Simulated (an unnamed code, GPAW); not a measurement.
# Pd chain with one Cl atom in line: current against bias, fitted and tested on a withheld row

System: Pd chain with one Cl atom in line, 16 Pd and 1 Cl in the cell. Cell as run: a = 9.000, b = 9.000, c = 41.767 Å, angles 90.0, 90.0, 90.0°, 17 atoms.

Method: unnamed-code plane waves; relaxation of the junction with the lead ends held; PAW set soft_1; GPAW LCAO, PAW setups; Landauer transmission from Green's functions with principal layers (ASE), zero bias (GPAW 26.7.0). Settings shared by all rows: DZP basis, PBE, grid spacing 0.2 Å, smearing width 0.1 eV, energies (-2, 2, 0.025) eV, broadening 0.0001 eV, 1×1×2 SCF mesh, 9 k-points along the leads, period 12.5 Å, temperature 300 K. The run had no spin polarisation, so a magnetic state, which chains and small molecules with open shells often have, wasn't tested. The currents use the zero-bias T(E) throughout, which holds only while the bias is small against the distance to the nearest feature.

Current through one cell, from the zero-bias transmission. not self-consistent under bias; the bias window is split evenly.

The table, with one value held back:

```csv
bias (V),current (μA)
0.1,12.6
0.2,24.7
0.5,58.3
1,103.3
1.5,?
2,189.7
```

**Question.** Choose a law, fit it, and give the withheld current (bias = 1.5 V).

**Law.** With a transmission fixed at zero bias and a window split evenly, the current is odd in the bias: the first term is the conductance and the next ones follow the change of the transmission across the window. In symbols, I = c1 V + c3 V³ + c5 V⁵, with current in μA.

**Fit.** Least squares on 5 rows gives c1 = 122.818, c3 = -23.745 and c5 = 4.1882.

```csv
bias (V),computed,fit,computed − fit
0.1,12.6,12.26,0.34
0.2,24.7,24.37,0.33
0.5,58.3,58.57,-0.27
1,103.3,103.26,0.04
2,189.7,189.70,0.00
```

In this fit the linear term is a conductance of 1.59 G₀ (G₀ = 77.48 μS).

**Prediction.** At bias = 1.5 V the law predicts 135.89 μA. The computed value is 151.3 μA, 15.41 above the prediction (11.3 % of it). The row lies between fitted rows, so this is an interpolation. The miss is 63 times the rms residual of the fit, 0.24.

So the prediction fails: the law follows the fitted rows but not this one.

The run (GPAW, transmission, PBE, LCAO, Pd16Cl, 17 atoms, k-mesh 1×1×2, basis dzp, transverse mesh 1×1) took 7.6 min on 1 thread of Intel Xeon Platinum 8488C (Sapphire Rapids), shared host.

[Logs are printed without paths, hosts, clocks, repeated set-up lines and the standing remarks that a program may print on its own settings, such as how far it seeks lower states.]

[Hosts, paths, dates, database ids (printed as entryN), source tags and the programs' standing remarks are cut or masked in the printed files.]
